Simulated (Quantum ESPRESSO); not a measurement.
## AlN [001], rock salt: the electronic dielectric constant against strain along c

How does ε∞, from linear response (ph.x, fixed occupations, ions clamped), follow the strain along c? The symmetry of the cell is held, so distortions that would lower it, which this phase may prefer, aren't tested.

Calculated with Quantum ESPRESSO 7.5, PBEsol, GBRV 1.5 ultrasoft potentials, cutoff 680 eV, Fermi–Dirac smearing 0.02 eV, k-mesh 10×10×7, no spin polarisation, no spin-orbit coupling.

```
strain along c (%)  V (Å³/atom)   ε_xx   ε_yy   ε_zz   mean  gap (eV)
                −3        8.187  5.216  5.216  5.028  5.153     4.260
                −2        8.221  5.208  5.208  5.079  5.165     4.319
                 0        8.294  5.194  5.194  5.191  5.193     4.449
                 1        8.333  5.189  5.189  5.250  5.209     4.308
                 2        8.373  5.184  5.184  5.311  5.227     4.175
                 3        8.416  5.181  5.181  5.375  5.246     4.050
```

**Question.** Give the mean ε∞ and the long-wavelength refractive index at x = -1, a row left out above (x is the first column).

Least squares with ε = e0 + e1 x + e2 x² gives e0 = 5.1930, e1 = 0.015493 and e2 = 0.000731. At x = -1 this is 5.178, so n = √ε = 2.276 as an average over directions. The run itself gives 5.178, so the estimate misses by 0.000, a rounding's worth.

Along the table the mean ε∞ doesn't follow the smallest gap simply. Semilocal functionals tend to give ε∞ too large, the k-mesh wasn't converged for it (a zone-centred mesh of this size overestimates it where the gap is small), and polar lattice vibrations add to the static constant, which isn't calculated here.

Measured cost of this study's runs, whether or not they are used above (Quantum ESPRESSO's pw.x, PBEsol, AlN, cutoff 680.3 eV), all on 4 MPI ranks of AMD EPYC 7B13 (Zen 3), shared host:

| run | atoms | k-mesh | runs | wall time |
| --- | --- | --- | --- | --- |
| cell relaxation | 2 | 12×12×12 | 1 | 4.3 s |
| cell relaxation, bands at fixed density and linear response | 4 | 10×10×7 | 7 | 34 to 38 s each |

[Logs are printed without paths, hosts, clocks, repeated set-up lines and the standing remarks that a program may print on its own settings, such as how far it seeks lower states.]
